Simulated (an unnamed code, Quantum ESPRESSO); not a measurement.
# Screening and band shifts of honeycomb GaAs, 1 layer, part 6 of 6

Wanted: polarisability and gap of honeycomb GaAs, 1 layer against a perpendicular field.

Quantum ESPRESSO 7.5; plane-wave DFT, LDA, GBRV ultrasoft pseudopotentials; geometry and cross-check by the unnamed code with PAW datasets.

So far. Step 14 (Density by pp.x): The density integrates to 24.000 electrons, as the 24 of the input ask. Step 19 (Cross-check with the unnamed code: field 0.1 V/Å): At 0.1 V/Å the unnamed code's dipole is 0.0849 e Å against 0.0802 from pw.x, under another functional.

## (22) Self-consistent run, with smearing = gaussian and degauss = 0.01

How much does a setting matter? One run is repeated with a change.

Level of this step: plane-wave DFT, LDA, GBRV ultrasoft pseudopotentials (Quantum ESPRESSO 7.5).

Contents of f1.w0.in:

```
&control
  prefix = 'f1.w0'
  outdir = './out'
  pseudo_dir = './pseudo'
  calculation = 'scf'
  tprnfor = .true.
  tefield = .true.
  dipfield = .true.
/
&system
  ibrav = 0
  nat = 2
  ntyp = 2
  ecutwfc = 40
  ecutrho = 200
  occupations = 'smearing'
  smearing = 'gaussian'
  degauss = 0.01
  edir = 3
  emaxpos = 0.97
  eopreg = 0.04
  eamp = 0.00194469
/
&electrons
  conv_thr = 1e-09
  mixing_beta = 0.4
  electron_maxstep = 120
  mixing_mode = 'plain'
/
ATOMIC_SPECIES
  As  74.9216  as_lda_v1.uspp.F.UPF
  Ga  69.7230  ga_lda_v1.4.uspp.F.UPF
CELL_PARAMETERS angstrom
  4.04654151092871 0.00000000000000 -0.00000000000000
  -2.02327075546435 3.50440774593253 0.00000000000000
  -0.00000000000000 0.00000000000000 17.58000000000000
ATOMIC_POSITIONS crystal
  As  0.666666666667 0.333333333333 0.483513096955
  Ga  0.333333333333 0.666666666667 0.516486903045
K_POINTS automatic
  12 12 1 0 0 0
```

On the command line:

```bash
$ OMP_NUM_THREADS=1 mpirun -n 4 pw.x -nk 4 -in f1.w0.in > f1.w0.out
```

Output:

```text
[banner, memory and clock lines left out]
Program PWSCF v.7.5 starts
[citation notice left out]

[...]
bravais-lattice index     =            0
     lattice parameter (alat)  =       7.6469  a.u.
     unit-cell volume          =    1682.3413 (a.u.)^3
     number of atoms/cell      =            2
     number of atomic types    =            2
     number of electrons       =        24.00
     number of Kohn-Sham states=           16
     kinetic-energy cutoff     =      40.0000  Ry
     charge density cutoff     =     200.0000  Ry
     scf convergence threshold =      1.0E-09
     mixing beta               =       0.4000
     number of iterations used =            8  plain     mixing
     Exchange-correlation=  SLA  PZ   NOGX NOGC
                           (   1   1   0   0   0   0   0)

[...]
PseudoPot. # 1 for As read from file:
     ./pseudo/as_lda_v1.uspp.F.UPF
     Pseudo is Ultrasoft + core correction, Zval =  5.0
     Generated by new atomic code, or converted to UPF format
     Using radial grid of  875 points,  6 beta functions with:
                l(1) =   0
                l(2) =   0
                l(3) =   1
                l(4) =   1
                l(5) =   2
                l(6) =   2
     Q(r) pseudized with  8 coefficients,  rinner =    1.300   1.300   1.300
                                                       1.300   1.300

     PseudoPot. # 2 for Ga read from file:
     ./pseudo/ga_lda_v1.4.uspp.F.UPF
     Pseudo is Ultrasoft + core correction, Zval = 19.0
     Generated by new atomic code, or converted to UPF format
     Using radial grid of  871 points,  6 beta functions with:
                l(1) =   0
                l(2) =   0
                l(3) =   1
                l(4) =   1
                l(5) =   2
                l(6) =   2
     Q(r) pseudized with  8 coefficients,  rinner =    1.250   1.250   1.250
                                                       1.250   1.250

     atomic species   valence    mass     pseudopotential
     As                5.00    74.92160     As( 1.00)
     Ga               19.00    69.72300     Ga( 1.00)

     No symmetry found

[...]
number of k points=    74  Gaussian smearing, width (Ry)=  0.0100
[...]
Dense  grid:    80369 G-vectors     FFT dimensions: (  36,  36, 150)

     Smooth grid:    57613 G-vectors     FFT dimensions: (  32,  32, 135)

     Initial potential from superposition of free atoms

     starting charge      22.9998, renormalised to      24.0000

     negative rho (up, down):  2.517E-03 0.000E+00

     Adding external electric field

     Computed dipole along edir(3) :
        Dipole                0.2380 Ry au,          0.6048 Debye
        Dipole field          0.0018 Ry au,

        E field amplitude [Ha a.u.]:  1.9447E-03
        Potential amp.        0.0107 Ry
        Total length         31.8925 bohr

     Starting wfcs are   16 randomized atomic wfcs

     Self-consistent Calculation

     iteration #  1     ecut=    40.00 Ry     beta= 0.40
     Davidson diagonalization with overlap
     ethr =  1.00E-02,  avg # of iterations =  6.8

     negative rho (up, down):  1.145E-03 0.000E+00

     Adding external electric field

     Computed dipole along edir(3) :
        Dipole                0.5248 Ry au,          1.3338 Debye
        Dipole field          0.0039 Ry au,

        E field amplitude [Ha a.u.]:  1.9447E-03
        Potential amp.       -0.1260 Ry
        Total length         31.8925 bohr

     total energy              =    -452.13945657 Ry
     estimated scf accuracy    <       6.56829313 Ry

     iteration #  2     ecut=    40.00 Ry     beta= 0.40
[...]
negative rho (up, down):  8.686E-04 0.000E+00

[...]
Dipole               -0.1765 Ry au,         -0.4486 Debye
[...]
E field amplitude [Ha a.u.]:  1.9447E-03
[...]
total energy              =    -454.58902506 Ry
     estimated scf accuracy    <       1.10318303 Ry

     iteration #  3     ecut=    40.00 Ry     beta= 0.40
[...]
negative rho (up, down):  6.637E-04 0.000E+00

[...]
Dipole                0.1316 Ry au,          0.3344 Debye
[...]
E field amplitude [Ha a.u.]:  1.9447E-03
[...]
total energy              =    -454.73686305 Ry
     estimated scf accuracy    <       0.16050047 Ry

     iteration #  4     ecut=    40.00 Ry     beta= 0.40
[...]
negative rho (up, down):  5.843E-04 0.000E+00

[...]
Dipole                0.1783 Ry au,          0.4532 Debye
[...]
E field amplitude [Ha a.u.]:  1.9447E-03
[...]
total energy              =    -454.73552558 Ry
     estimated scf accuracy    <       0.02798294 Ry

     iteration #  5     ecut=    40.00 Ry     beta= 0.40
[...]
negative rho (up, down):  5.215E-04 0.000E+00

[...]
Dipole                0.1550 Ry au,          0.3940 Debye
[...]
E field amplitude [Ha a.u.]:  1.9447E-03
[...]
total energy              =    -454.74286985 Ry
     estimated scf accuracy    <       0.00117613 Ry

     iteration #  6     ecut=    40.00 Ry     beta= 0.40
[...]
c_bands:  1 eigenvalues not converged
     c_bands:  1 eigenvalues not converged
[...]
negative rho (up, down):  4.784E-04 0.000E+00

[...]
Dipole                0.1504 Ry au,          0.3823 Debye
[...]
E field amplitude [Ha a.u.]:  1.9447E-03
[...]
total energy              =    -454.74242367 Ry
     estimated scf accuracy    <       0.00097219 Ry

[...]
iteration #  9     ecut=    40.00 Ry     beta= 0.40
[...]
negative rho (up, down):  4.256E-04 0.000E+00

[...]
Dipole                0.1513 Ry au,          0.3846 Debye
[...]
E field amplitude [Ha a.u.]:  1.9447E-03
[...]
total energy              =    -454.74275742 Ry
     estimated scf accuracy    <       0.00000134 Ry

     iteration # 10     ecut=    40.00 Ry     beta= 0.40
[...]
negative rho (up, down):  4.197E-04 0.000E+00

[...]
Dipole                0.1515 Ry au,          0.3851 Debye
[...]
E field amplitude [Ha a.u.]:  1.9447E-03
[...]
total energy              =    -454.74275786 Ry
     estimated scf accuracy    <       0.00000008 Ry

     iteration # 11     ecut=    40.00 Ry     beta= 0.40
[...]
negative rho (up, down):  4.161E-04 0.000E+00

[...]
Dipole                0.1515 Ry au,          0.3852 Debye
[...]
E field amplitude [Ha a.u.]:  1.9447E-03
[...]
total energy              =    -454.74275787 Ry
     estimated scf accuracy    <       0.00000002 Ry

     iteration # 12     ecut=    40.00 Ry     beta= 0.40
[...]
negative rho (up, down):  4.105E-04 0.000E+00

[...]
Dipole                0.1515 Ry au,          0.3851 Debye
[...]
E field amplitude [Ha a.u.]:  1.9447E-03
[...]
End of self-consistent calculation

          k = 0.0000 0.0000 0.0000 (  7249 PWs)   bands (ev):

   -96.9096 -96.8133 -96.8133 -17.7667 -17.6970 -17.6970 -17.6424 -17.6424
   -14.4439  -5.7933  -3.4283  -3.4283  -2.3634   0.2148   1.6742   1.9184

          k = 0.0000 0.0962 0.0000 (  7199 PWs)   bands (ev):

   -96.9095 -96.8132 -96.8132 -17.7659 -17.6979 -17.6955 -17.6430 -17.6416
   -14.3796  -5.8428  -4.1930  -3.5621  -1.5988   0.2851   1.5273   2.0023

[...]
the Fermi energy is    -2.8104 ev

!    total energy              =    -454.74275788 Ry
     estimated scf accuracy    <          9.4E-10 Ry
     smearing contrib. (-TS)   =      -0.00000000 Ry
     internal energy E=F+TS    =    -454.74275788 Ry

     The total energy is F=E-TS. E is the sum of the following terms:
     one-electron contribution =   -1029.60279173 Ry
     hartree contribution      =     513.72952545 Ry
     xc contribution           =     -78.70328318 Ry
     ewald contribution        =     139.83420942 Ry
     electric field correction =      -0.00041784 Ry

     convergence has been achieved in  12 iterations

     negative rho (up, down):  4.105E-04 0.000E+00

     Forces acting on atoms (cartesian axes, Ry/au):

     atom    1 type  1   force =     0.00000017   -0.00000011    0.00759804
     atom    2 type  2   force =    -0.00000017    0.00000011   -0.00759804

     Total force =     0.010745     Total SCF correction =     0.000039

[...]
```

Hardware: 4 MPI ranks of Arm Neoverse V2, shared host.

Beside the run it was changed from:

| quantity | this run | unchanged run | difference |
| --- | --- | --- | --- |
| dipole along the normal (e·Å) | 0.08018 | 0.08024 | -6.2e-5 |
| free energy (eV) | -6187.090 | -6187.090 | 6.8e-7 |
| SCF iterations | 12 | 7 |  |

The free energy moves by +0.00034 meV an atom.

This run starts from superposed atoms, the unchanged one from a saved density, so their iteration counts don't compare.

The physical values in this table move by up to 0.078 %.

## (23) The arithmetic

α = Δp/E = (0.08024 − (0.05505)) e Å / 0.1 V/Å = 0.2519 e Å²/V; times e/(4πε₀) = 14.40 V Å this is 3.627 Å³. With A = 14.181 Å², 4πα/A = 3.215 Å.

## (24) Results

```
polarisability along the normal, a cell    : 3.63 Å³
sheet polarisability 4πα/A                 : 3.21 Å
dipole without a field                     : 0.055 e·Å
Kohn-Sham ionisation potential, upper face : 5.08 eV
gap along the path at 0 V/Å                : 0.91 eV
gap along the path at 0.2 V/Å              : 0.90 eV
gap along the path at 0.3 V/Å              : 0.90 eV
```

**Reading.** The sheet answers a field with a polarisability of 3.63 Å³ a cell, or 4πα/A = 3.21 Å (LDA, GBRV ultrasoft). In pw.x the dipole follows the field linearly over the range tried. A perfect conductor 3.21 Å thick would screen alike; the outer atoms lie 0.58 Å apart. At 0.1 V/Å the sheet takes 0.321 eV off the potential drop. At 0.2 V/Å the gap along the path is unchanged within 0.01 eV. Quantum ESPRESSO and the unnamed code give 3.628 and 3.650 Å³ for the polarisability (pw.x from 0 and 0.1 V/Å, the unnamed code from ±0.1 V/Å, under PBE), which agree. The ions stay at their zero-field places, so this is the electrons' response alone. Semilocal gaps are too small, and in strong fields empty levels can belong to the vacuum. Spin-orbit coupling is left out; depending on the atoms that carry the levels of interest, it can split and shift them by tens to hundreds of meV.

[Logs are printed without paths, hosts, clocks, repeated set-up lines and the standing remarks that a program may print on its own settings, such as how far it seeks lower states.]

[Hosts, paths, dates, database ids (printed as entryN), source tags and the programs' standing remarks are cut or masked in the printed files.]

[Maps of the electrostatic potential energy from the unnamed code leave out the sawtooth potential of an applied field or a dipole correction, so their vacuum need not be flat; planar profiles and work functions include it.]
